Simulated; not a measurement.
## Electron–phonon scattering in TaSnPd in the AlB2 type

Question: is the lattice of TaSnPd in the AlB2 type stable, and if so, what are its coupling constant and resistivity?

Program: an electronic-structure code. Level of theory: DFT PBE, scalar-relativistic, plane waves, PAW; PAW set soft_1. Results are calculated unless marked as measured.

The structure was built from a prototype and need not be the compound's stable phase.

## (1) Starting point

It takes space group P-6m2 (No. 187, hexagonal). The conventional cell has a = 4.037 Å, b = 4.037 Å, c = 4.239 Å, α = 90.00°, β = 90.00°, γ = 120.00°. Ta has 6 Pd at 3.15 Å and 6 Sn at 3.15 Å nearest. Sn has 3 Pd at 2.33 Å and 6 Ta at 3.15 Å nearest. Nearest to Pd lie 3 Sn at 2.33 Å and 6 Ta at 3.15 Å. Farther neighbours are not listed.

## (2) Rough relaxation

The start is far from rest, so a relaxation with loose thresholds does the first part.

File input.yaml:

```yaml
crystal:
  lattice:
    - [4.03748, 0.0, 0.0]
    - [-2.01874, 3.49656, 0.0]
    - [0.0, 0.0, 4.23936]
  atoms:
    - { symbol: Ta, position: [0.0, 0.0, 0.0] }
    - { symbol: Sn, position: [0.33333333, 0.66666667, 0.5] }
    - { symbol: Pd, position: [0.66666667, 0.33333333, 0.5] }
kpoints:
  mp_grid: { grid: [6, 6, 6] }
hamiltonian:
  xc: pbe
  pseudopotentials: { kind: paw, paw: { folder: soft_1 } }
scf:
  occupations: { method: gaussian, width: 0.1 }
output:
  forces: true
  stress: true
  eigenvalues: true
relax:
  adjacent_minimum: "off"
  f_tol: 0.05
  max_steps: 80
  cell: { stress_tol: 0.5 }
```

On the command line:

```bash
$ dft run input.yaml --threads 4 --pin off --max-ram 12288MiB --backend cpu --events-out ev --progress --plain --runs-dir out
```

Numbers of over 12 decimals in the logs are rounded to 6 here.

Log:

```text
The last accepted step is kept in <dir> (removed where the run ends without a failure and the disk answers)
Engine: dft, x86_64-unknown-linux-gnu
Pseudopotentials: kind: paw
Pseudopotential: Ta, paw, valence charge 13, recommended cutoff 420 eV (normal), soft_1/Ta.paw
Pseudopotential: Sn, paw, valence charge 14, recommended cutoff 420 eV (normal), soft_1/Sn.paw
Pseudopotential: Pd, paw, valence charge 18, recommended cutoff 420 eV (normal), soft_1/Pd.paw
Functional definition: PBE
  parameter kappa = 0.804
  parameter beta = 0.066725
  exchange = pbe_x(kappa = kappa, mu = beta*pi^2/3)
  correlation = pbe_c(beta = beta)
Crystal: 3 atoms, lattice volume = 59.848 Å³
Basis set: ecut = 420 eV, 1191 PW (Γ), exchange–correlation on 54×54×60 points (8 copies of the dense FFT grid, shifted against one another)
Bands: 27, of which v1, the nominal top of the filled ones, is band 23 counted from 1 (22 counted from 0)
Symmetry: 12 space group operations
Space group: P-6m2 (ITA 187), of the structure as read, at distance tolerance 3.9e-5 Å
k-points: 28 of 216 (time reversal used)
Non-local potential: Ta, projectors of the file, l = 0: 3, l = 1: 2, l = 2: 2, l = 3: 1
Non-local potential: Sn, projectors of the file, l = 0: 2, l = 1: 2, l = 2: 2, l = 3: 1
Non-local potential: Pd, projectors of the file, l = 0: 2, l = 1: 2, l = 2: 2, l = 3: 1
PAW form: soft (Blöchl's): semilocal exchange-correlation on the pseudo side does not see the compensation charge
PAW one-centre angular grid: Ta, 590 points (default); XC on 64 Gauss nodes
PAW one-centre angular grid: Sn, 590 points (default); XC on 64 Gauss nodes
PAW one-centre angular grid: Pd, 590 points (default); XC on 64 Gauss nodes
Initial density: superposition of atomic densities (chi_scale 0.1, normalization cell, long waves kept (reshape's long-wave potential 0.00 eV rms))
Initial wavefunctions: pseudopotential atomic-orbital guess
Functional: x = pbe(κ = 0.804, μ = 0.219515), c = pbe(β = 0.066725)
SCF iter   1: F=—  HF=-22937.834179 eV  |F-HF|=—  |Δ(HF+E_count)|=         —  Δρ=3.29e-1  dr2=1.24e2  ethr=3.10e-3  ⟨swp⟩=5.8  Hψ=3014  notcnv=0
preconditioner: auto → Kerker (q_TF=auto, 2.602 Å⁻¹)  [metal: Δε(μ)=0.031 eV  Ē_g=11.220 eV  σ=0.100 eV  W_gap=0.17  n_scr=20 (ndim 8)  ℏωp=25.8 eV  f_vac=0.000  D(μ)=4.27/eV (n_scr^D=52)]
SCF iter   2: F=—  HF=-22931.430913 eV  |F-HF|=—  |Δ(HF+E_count)|=    6.40e0  Δρ=1.67e-1  dr2=3.50e1  ethr=3.10e-3  ⟨swp⟩=3.0  Hψ=1816  notcnv=0
SCF iter   3: F=—  HF=-22928.818293 eV  |F-HF|=—  |Δ(HF+E_count)|=    2.61e0  Δρ=5.06e-2  dr2=4.05e0  ethr=3.10e-3  ⟨swp⟩=2.6  Hψ=1286  notcnv=0  defer=2
SCF iter   4: F=—  HF=-22928.343033 eV  |F-HF|=—  |Δ(HF+E_count)|=   4.75e-1  Δρ=1.80e-2  dr2=4.66e-1  ethr=3.10e-3  ⟨swp⟩=2.1  Hψ=1099  notcnv=0  defer=3
SCF iter   5: F=—  HF=-22928.285998 eV  |F-HF|=—  |Δ(HF+E_count)|=   5.70e-2  Δρ=6.04e-3  dr2=5.73e-2  ethr=1.03e-3  ⟨swp⟩=2.0  Hψ=904  notcnv=0  defer=3
SCF iter   6: F=—  HF=-22928.277055 eV  |F-HF|=—  |Δ(HF+E_count)|=   8.94e-3  Δρ=9.55e-4  dr2=9.72e-4  ethr=1.27e-4  ⟨swp⟩=1.2  Hψ=957  notcnv=0  defer=3
SCF iter   7: F=—  HF=-22928.277007 eV  |F-HF|=—  |Δ(HF+E_count)|=   4.84e-5  Δρ=2.10e-4  dr2=3.39e-5  ethr=2.16e-6  ⟨swp⟩=2.0  Hψ=1032  notcnv=0  defer=3
SCF iter   8: F=—  HF=-22928.276992 eV  |F-HF|=—  |Δ(HF+E_count)|=   1.45e-5  Δρ=6.22e-5  dr2=4.11e-6  ethr=7.54e-8  ⟨swp⟩=2.1  Hψ=1158  notcnv=0  defer=3
SCF iter   9: F=—  HF=-22928.276992 eV  |F-HF|=—  |Δ(HF+E_count)|=   7.70e-7  Δρ=2.16e-5  dr2=3.10e-7  ethr=9.13e-9  ⟨swp⟩=2.0  Hψ=1143  notcnv=0  defer=3
SCF iter  10: F=-22928.276991 eV  HF=-22928.276992 eV  |F-HF|=5.72e-8  |Δ(HF+E_count)|=   4.68e-8  Δρ=7.41e-6  dr2=7.08e-8  ethr=2.22e-10  ⟨swp⟩=6.6  Hψ=3237  notcnv=0
SCF 1 converged in 10 iterations: F = -22928.276991 eV  dr2 = 7.08e-8
  greatest PAW one-centre occupation: 1.000 electrons in one spin orbital (limit 2), on the Pd atom at site 2 (counted from 0), in its partial waves of l = 0
relax step   1: F+E_penalty+E_count = -22928.27699147 eV  Δ(F+E_penalty+E_count) = +0.000e0 eV  max|allowed force component| = 1.480e-16 eV/Å  Δτ_max = 0.0000 Å  P = +10.540 GPa  Ω = 59.848 Å³  (10 SCF iters, dr2 threshold 1.00e-7 eV, accepted)
Crystal: 3 atoms, lattice volume = 61.556 Å³
Basis set: ecut = 420 eV, 1195 PW (Γ), exchange–correlation on 54×54×60 points (8 copies of the dense FFT grid, shifted against one another)
Initial density: handed on by an earlier stage of this run
Initial wavefunctions: those handed on with the density
iter 1 solved again at ethr=6.34e-5 eV; its pass at ethr=3.10e-3 eV (dr2=2.85e-2 eV) is discarded
SCF iter   1: F=—  HF=-22929.104034 eV  |F-HF|=—  |Δ(HF+E_count)|=         —  Δρ=6.26e-3  dr2=2.89e-2  ethr=6.34e-5  ⟨swp⟩=1.1  Hψ=4457  notcnv=0
preconditioner: auto → Kerker (q_TF=auto, 2.589 Å⁻¹)  [metal: Δε(μ)=0.031 eV  Ē_g=11.519 eV  σ=0.100 eV  W_gap=0.17  n_scr=20 (ndim 8)  ℏωp=25.5 eV  f_vac=0.000  D(μ)=2.65/eV (n_scr^D=20)]
SCF iter   2: F=—  HF=-22929.100683 eV  |F-HF|=—  |Δ(HF+E_count)|=   3.35e-3  Δρ=3.64e-3  dr2=1.02e-2  ethr=6.34e-5  ⟨swp⟩=1.0  Hψ=756  notcnv=0
SCF iter   3: F=—  HF=-22929.098907 eV  |F-HF|=—  |Δ(HF+E_count)|=   1.78e-3  Δρ=6.26e-4  dr2=3.92e-4  ethr=2.27e-5  ⟨swp⟩=2.0  Hψ=994  notcnv=0
SCF iter   4: F=—  HF=-22929.098832 eV  |F-HF|=—  |Δ(HF+E_count)|=   7.44e-5  Δρ=2.25e-4  dr2=4.26e-5  ethr=8.72e-7  ⟨swp⟩=2.0  Hψ=1017  notcnv=0
SCF iter   5: F=—  HF=-22929.098842 eV  |F-HF|=—  |Δ(HF+E_count)|=   9.20e-6  Δρ=5.94e-5  dr2=2.80e-6  ethr=9.46e-8  ⟨swp⟩=2.1  Hψ=1045  notcnv=0
SCF iter   6: F=-22929.098841 eV  HF=-22929.098842 eV  |F-HF|=1.12e-7  |Δ(HF+E_count)|=   1.85e-7  Δρ=1.93e-5  dr2=2.27e-7  ethr=6.67e-10  ⟨swp⟩=6.9  Hψ=3494  notcnv=0
SCF 2 converged in 6 iterations: F = -22929.098841 eV  dr2 = 2.27e-7
relax step   2: F+E_penalty+E_count = -22929.09884140 eV  Δ(F+E_penalty+E_count) = -8.218e-1 eV  max|allowed force component| = 1.234e-16 eV/Å  Δτ_max = 0.0000 Å  P = -0.008 GPa  Ω = 61.556 Å³  energy of the carried Pulay correction = -4.751e-4 eV  (6 SCF iters, dr2 threshold 3.00e-7 eV, accepted)
Crystal: 3 atoms, lattice volume = 59.957 Å³
Basis set: ecut = 420 eV, 1171 PW (Γ), exchange–correlation on 54×54×60 points (8 copies of the dense FFT grid, shifted against one another)
iter 1 solved again at ethr=2.20e-4 eV; its pass at ethr=3.10e-3 eV (dr2=9.92e-2 eV) is discarded
SCF iter   1: F=—  HF=-22929.519425 eV  |F-HF|=—  |Δ(HF+E_count)|=         —  Δρ=9.20e-3  dr2=9.94e-2  ethr=2.20e-4  ⟨swp⟩=1.0  Hψ=3926  notcnv=0
[...]
relax step   3: F+E_penalty+E_count = -22929.50416615 eV  Δ(F+E_penalty+E_count) = -4.053e-1 eV  max|allowed force component| = 1.727e-16 eV/Å  Δτ_max = 0.0000 Å  P = -0.283 GPa  Ω = 59.957 Å³  energy of the carried Pulay correction = -2.025e-4 eV  (6 SCF iters, dr2 threshold 3.00e-7 eV, accepted)
[... from here on, the SCF cycles and remarks between the steps are left out ...]
relax step   4: F+E_penalty+E_count = -22929.86286657 eV  Δ(F+E_penalty+E_count) = -3.587e-1 eV  max|allowed force component| = 1.357e-16 eV/Å  Δτ_max = 0.0000 Å  P = -0.192 GPa  Ω = 58.304 Å³  energy of the carried Pulay correction = +9.367e-5 eV  (6 SCF iters, dr2 threshold 3.00e-7 eV, accepted)
relax step   5: F+E_penalty+E_count = -22930.22370062 eV  Δ(F+E_penalty+E_count) = -3.608e-1 eV  max|allowed force component| = 1.234e-16 eV/Å  Δτ_max = 0.0000 Å  P = +0.919 GPa  Ω = 56.448 Å³  energy of the carried Pulay correction = +4.503e-4 eV  (6 SCF iters, dr2 threshold 3.00e-7 eV, accepted)
relax step   6: F+E_penalty+E_count = -22930.53608896 eV  Δ(F+E_penalty+E_count) = -3.124e-1 eV  max|allowed force component| = 1.912e-16 eV/Å  Δτ_max = 0.0000 Å  P = +1.838 GPa  Ω = 54.918 Å³  energy of the carried Pulay correction = +7.393e-4 eV  (7 SCF iters, dr2 threshold 3.00e-7 eV, accepted)
relax step   7: F+E_penalty+E_count = -22930.73536419 eV  Δ(F+E_penalty+E_count) = -1.993e-1 eV  max|allowed force component| = 9.869e-17 eV/Å  Δτ_max = 0.0000 Å  P = +3.164 GPa  Ω = 53.644 Å³  energy of the carried Pulay correction = +9.712e-4 eV  (6 SCF iters, dr2 threshold 3.00e-7 eV, accepted)
relax step   8: F+E_penalty+E_count = -22930.75250475 eV  Δ(F+E_penalty+E_count) = -1.714e-2 eV  max|allowed force component| = 1.850e-16 eV/Å  Δτ_max = 0.0000 Å  P = -0.277 GPa  Ω = 54.547 Å³  energy of the carried Pulay correction = +7.128e-4 eV  (6 SCF iters, dr2 threshold 3.00e-7 eV, accepted)
relax step   9: F+E_penalty+E_count = -22930.75748271 eV  Δ(F+E_penalty+E_count) = -4.978e-3 eV  max|allowed force component| = 9.869e-17 eV/Å  Δτ_max = 0.0000 Å  P = -0.120 GPa  Ω = 54.556 Å³  energy of the carried Pulay correction = +7.257e-4 eV  (6 SCF iters, dr2 threshold 3.00e-7 eV, accepted)
relax step  10: F+E_penalty+E_count = -22930.76664236 eV  Δ(F+E_penalty+E_count) = -9.160e-3 eV  max|allowed force component| = 9.869e-17 eV/Å  Δτ_max = 0.0000 Å  P = +0.251 GPa  Ω = 54.556 Å³  stress off target by 5.89e-1 GPa  SCF on the basis re-selected at this cell (its energy is not comparable with the rows above)  (6 SCF iters)
relax step  11: F+E_penalty+E_count = -22930.76722316 eV  Δ(F+E_penalty+E_count) = -5.808e-4 eV  max|allowed force component| = 9.252e-17 eV/Å  Δτ_max = 0.0000 Å  P = +0.012 GPa  Ω = 54.624 Å³  energy of the carried Pulay correction = -1.885e-5 eV  (6 SCF iters, dr2 threshold 3.00e-7 eV, accepted)
iter 1 solved again at ethr=1.35e-8 eV; its pass at ethr=3.10e-3 eV (dr2=6.08e-6 eV) is discarded
SCF iter   1: F=—  HF=-22930.767271 eV  |F-HF|=—  |Δ(HF+E_count)|=         —  Δρ=6.04e-6  dr2=3.19e-9  ethr=1.35e-8  ⟨swp⟩=4.1  Hψ=5391  notcnv=0
preconditioner: auto → Kerker (q_TF=auto, 2.642 Å⁻¹)  [metal: Δε(μ)=0.092 eV  Ē_g=12.049 eV  σ=0.100 eV  W_gap=0.42  n_scr=20 (ndim 8)  ℏωp=27.1 eV  f_vac=0.000  D(μ)=2.99/eV (n_scr^D=26)]
SCF iter   2: F=—  HF=-22930.767246 eV  |F-HF|=—  |Δ(HF+E_count)|=   2.52e-5  Δρ=3.10e-6  dr2=9.47e-10  ethr=7.09e-12  ⟨swp⟩=2.8  Hψ=1551  notcnv=0
iter 3 did not close the SCF: its close was put off for the readings that it lacked (scf_convergence_deferred on its scf_iter line)
SCF iter   3: F=-22930.767246 eV  HF=-22930.767246 eV  |F-HF|=9.09e-11  |Δ(HF+E_count)|=   1.37e-9  Δρ=7.44e-7  dr2=6.48e-11  ethr=2.10e-12  ⟨swp⟩=2.2  Hψ=1097  notcnv=0
iter 4 did not close the SCF: its close was put off for the readings that it lacked (scf_convergence_deferred on its scf_iter line)
SCF iter   4: F=-22930.767246 eV  HF=-22930.767246 eV  |F-HF|=3.64e-12  |Δ(HF+E_count)|=  1.06e-10  Δρ=1.09e-7  dr2=5.11e-12  ethr=1.00e-12  ⟨swp⟩=1.0  Hψ=756  notcnv=0
iter 5 did not close the SCF: its close was put off for the readings that it lacked (scf_convergence_deferred on its scf_iter line)
SCF iter   5: F=-22930.767246 eV  HF=-22930.767246 eV  |F-HF|=7.28e-12  |Δ(HF+E_count)|=    0.00e0  Δρ=3.78e-8  dr2=7.69e-13  ethr=1.00e-12  ⟨swp⟩=1.0  Hψ=756  notcnv=0
iter 6 did not close the SCF: its close was put off for the readings that it lacked (scf_convergence_deferred on its scf_iter line)
SCF iter   6: F=-22930.767246 eV  HF=-22930.767246 eV  |F-HF|=0.00e0  |Δ(HF+E_count)|=  3.64e-12  Δρ=9.63e-9  dr2=4.97e-14  ethr=1.00e-12  ⟨swp⟩=1.0  Hψ=756  notcnv=0
SCF iter   7: F=-22930.767246 eV  HF=-22930.767246 eV  |F-HF|=7.28e-12  |Δ(HF+E_count)|=  3.64e-12  Δρ=2.29e-9  dr2=1.78e-15  ethr=1.00e-12  ⟨swp⟩=1.1  Hψ=1626  notcnv=0
SCF 12 converged in 7 iterations: F = -22930.767246 eV  dr2 = 1.78e-15
relax step  12: F+E_penalty+E_count = -22930.76724619 eV  Δ(F+E_penalty+E_count) = -2.303e-5 eV  max|allowed force component| = 7.401e-17 eV/Å  Δτ_max = 0.0000 Å  P = +0.012 GPa  Ω = 54.624 Å³  stress off target by 1.73e-2 GPa  SCF on the basis re-selected at this cell (its energy is not comparable with the rows above)  (7 SCF iters)
basis re-selected at this cell: Δ(F+E_penalty+E_count) = -2.303e-5 eV, ΔP = -0.000 GPa vs the last step (what re-selecting the basis moved, of the pressure what is left beyond the Pulay correction that the steps carried, after the strain that the cell walked since its last selection, with what the two solves' SCF thresholds leave and, on support functions, any second-order correction that the steps lacked; it is no m [...]
SCF converged after 7 iterations
Free energy (F): -22930.767246 eV
Harris-Foulkes:  -22930.767246 eV  (|F-HF|=7.28e-12)
Internal energy: -22930.752311 eV  (E = F + TS)
E sigma→0 (E₀):  -22930.759779 eV
Entropy (-TS):   -0.014935 eV (-4.978 meV/atom)
Fermi energy:    17.793935 eV
--- Per-component energies (eV) ---
  E_band       = -309.445703
  E_kinetic    = 1010.344324
  E_local      = -3529.489449  (includes V_loc(G=0)·N_el)
  E_nonlocal   = 503.787094
  E_hartree    = 1525.228918
  E_xc         = -585.886088
  E_vxc        = -489.733331  (∫ρ·V_xc dr)
  E_paw        = -16485.981272  (= ΣΔE_a)
  E_vpaw       = -854.812800  (= ΣTr[D̂ρ^β])
  E_aug_tail   = 0.000624  (compensation charges beyond the density's cutoff)
  E_ewald      = -5368.756463
  E_smearing   = -0.014935  (= −TS)
  E_closure    = 0.000000  (closes the sum)
  Σ components = -22930.767246   (vs F -22930.767246, Δ=0.00e0)
--- Forces (eV/Å), atoms counted from 1 ---
  atom   1  Ta     0.00000000    -0.00000000     0.00000000
  atom   2  Sn     0.00000000    -0.00000000     0.00000000
  atom   3  Pd     0.00000000     0.00000000     0.00000000
  max |Σ_I F_I| component: 1.67e-16 eV/Å
--- Stress (GPa, compression-positive) ---
        0.008846      -0.000000       0.000000
       -0.000000       0.008846       0.000000
        0.000000       0.000000       0.017340
  P = ⅓ Tr σ = 0.0117 GPa (0.117 kbar)
--- Band table (eV; the first three rows and the last of 28) ---
  k-point 0: bands = [... 19 lower, 15.2625, 15.5141, 15.5141, 18.9657, 20.2168, 20.2168, 20.9889, 20.9889]
  k-point 1: bands = [... 19 lower, 16.1850, 16.2757, 16.2757, 18.8445, 18.8445, 19.1098, 20.8858, 22.6156]
  k-point 2: bands = [... 19 lower, 16.8974, 17.4120, 17.4120, 17.9320, 17.9320, 19.4629, 20.5456, 22.0904]
  k-point 27: bands = [... 19 lower, 15.0787, 16.3258, 16.9075, 16.9657, 19.0192, 19.7896, 19.9903, 20.3697]
--- Relaxed structure (10 steps of the walk, 10 accepted, 2 SCFs on fresh bases) ---
  F+E_penalty+E_count = -22930.76724619 eV   max|allowed force component| = 7.401e-17 eV/Å   (the final SCF, on the basis selected at the relaxed cell)
  cell:  # Å, volume = 54.6237 Å³
    - [4.606419, 0, 0.0]
    - [-2.303210, 3.989276, 0.0]
    - [0.0, 0.0, 2.972513]
  atoms:
    - { symbol: Ta, position: [0, 0, 0.0] }
    - { symbol: Sn, position: [0.333333, 0.666667, 0.500000] }
    - { symbol: Pd, position: [0.666667, 0.333333, 0.500000] }
```

The job ended after 23 s (4 threads of Intel Xeon 6975P-C (Granite Rapids), shared host; peak memory 0.56 GiB; 82 s of CPU time).

Relaxation path:

```tsv
step	energy less that of the first step (eV)	largest force component (eV/Å)	pressure (GPa)	volume (Å³)
1	0.0000	0.0000	10.54	59.85
2	-0.8219	0.0000	-0.01	61.56
3	-1.2272	0.0000	-0.28	59.96
4	-1.5859	0.0000	-0.19	58.30
5	-1.9467	0.0000	0.92	56.45
6	-2.2591	0.0000	1.84	54.92
7	-2.4584	0.0000	3.16	53.64
8	-2.4755	0.0000	-0.28	54.55
9	-2.4805	0.0000	-0.12	54.56
10*	-2.4897	0.0000	0.25	54.56
11	-2.4902	0.0000	0.01	54.62
12*	-2.4903	0.0000	0.01	54.62
```

Relaxation steps marked * repeat the geometry before them on a plane-wave basis chosen anew for their cell, so energy and pressure can jump there.

The run keeps the 12 symmetry operations that it works with, so distortions that break them were not tested.

```tsv
cell as run	before	after	change
a (Å)	4.037	4.606	+14.1 %
b (Å)	4.037	4.606	+14.1 %
c (Å)	4.239	2.973	-29.9 %
volume (Å³/atom)	19.95	18.21	-8.7 %
```

The relaxed structure:

```xyz
3
Lattice="4.6064 0.0000 0.0000 -2.3032 3.9893 0.0000 0.0000 0.0000 2.9725" Properties=species:S:1:pos:R:3 pbc="T T T"
Ta    0.0000    0.0000    0.0000
Sn    0.0000    2.6595    1.4863
Pd    2.3032    1.3298    1.4863
```

This step gave:

| Quantity | Value |
| --- | --- |
| pressure | 0.01168 GPa |
| volume per atom | 18.21 Å³/atom |
| metallic on mesh | yes |
| gap on the k-mesh | 0 eV |

The largest force is now zero by symmetry and the largest stress component 0.017 GPa.

## (3) Relaxation

Lattice constant and positions set the bands and the force constants, so the cell is relaxed first.

input.yaml, the sections that differ from step 2:

```yaml
crystal:
  lattice:
    - [4.6064191389, 0.0, 0.0]
    - [-2.3032095695, 3.9892759948, 0.0]
    - [0.0, 0.0, 2.9725128449]
  atoms:
    - { symbol: Ta, position: [0.0, 0.0, 0.0] }
    - { symbol: Sn, position: [0.3333333333, 0.6666666667, 0.5] }
    - { symbol: Pd, position: [0.6666666667, 0.3333333333, 0.5] }
kpoints:
  mp_grid: { grid: [9, 9, 10] }
relax:
  adjacent_minimum: "off"
  f_tol: 0.005
  max_steps: 80
  cell: { stress_tol: 0.05 }
# hamiltonian, scf, output: as in step 2
```

Log:

```text
[the first part of the log is left out]
  E_vxc        = -489.661785  (∫ρ·V_xc dr)
  E_paw        = -16485.997247  (= ΣΔE_a)
  E_vpaw       = -854.828943  (= ΣTr[D̂ρ^β])
  E_aug_tail   = 0.000625  (compensation charges beyond the density's cutoff)
  E_ewald      = -5365.569473
  E_smearing   = -0.013663  (= −TS)
  E_closure    = 0.000000  (closes the sum)
  Σ components = -22930.750765   (vs F -22930.750765, Δ=0.00e0)
[...]
--- Stress (GPa, compression-positive) ---
       -0.000125       0.000000      -0.000000
        0.000000      -0.000125      -0.000000
       -0.000000      -0.000000      -0.002061
  P = ⅓ Tr σ = -0.0008 GPa (-0.008 kbar)
--- Band table (eV; the first three rows and the last of 72) ---
[...]
--- Relaxed structure (5 steps of the walk, 4 accepted, 1 SCFs on fresh bases) ---
[...]
cell:  # Å, volume = 54.6858 Å³
    - [4.596379, 2.880455911517949e-11, -2.843032844932673e-19]
    - [-2.298190, 3.980581, 1.4215164224817623e-19]
    - [-1.8346032775509144e-19, 0, 2.988906]
  atoms:
    - { symbol: Ta, position: [0, 0, 0] }
    - { symbol: Sn, position: [0.333333, 0.666667, 0.500000] }
    - { symbol: Pd, position: [0.666667, 0.333333, 0.500000] }
```

The job ended after 23 s (4 threads; peak memory 0.63 GiB; 87 s of CPU time).

The steps of the relaxation:

```tsv
step	energy less that of the first step (eV)	largest force component (eV/Å)	pressure (GPa)	volume (Å³)
1	0.0000	0.0000	0.13	54.62
2	0.0001	0.0000	-0.69	54.94
3	-0.0011	0.0000	0.33	54.58
4	-0.0011	0.0000	-0.12	54.73
5	-0.0012	0.0000	0.00	54.69
6	-0.0012	0.0000	0.00	54.69
```

The log counts 1 steps on a newly chosen plane-wave basis, not all of them marked here; energy and pressure can jump at such steps. Relaxation step 2 was tried and not accepted.

```tsv
conventional cell, symmetrised	before	after	change
a (Å)	4.606	4.596	-0.2 %
b (Å)	4.606	4.596	-0.2 %
c (Å)	2.973	2.989	+0.6 %
volume (Å³/atom)	18.21	18.23	+0.1 %
```

Final coordinates:

```xyz
3
Lattice="4.5964 0.0000 0.0000 -2.2982 3.9806 0.0000 0.0000 0.0000 2.9889" Properties=species:S:1:pos:R:3 pbc="T T T"
Ta    0.0000    0.0000    0.0000
Sn    0.0000    2.6537    1.4945
Pd    2.2982    1.3269    1.4945
```

This step gave:

| Item | Value |
| --- | --- |
| pressure | -7.70e-4 GPa |
| volume per atom | 18.23 Å³/atom |

The largest force is now zero by symmetry and the largest stress component 0.0021 GPa.

[end of part 1 of 3]

[Logs are printed without paths, hosts, clocks, repeated set-up lines and the standing remarks that a program may print on its own settings, such as how far it seeks lower states.]

[Hosts, paths, dates, database ids (printed as entryN), source tags and the programs' standing remarks are cut or masked in the printed files.]
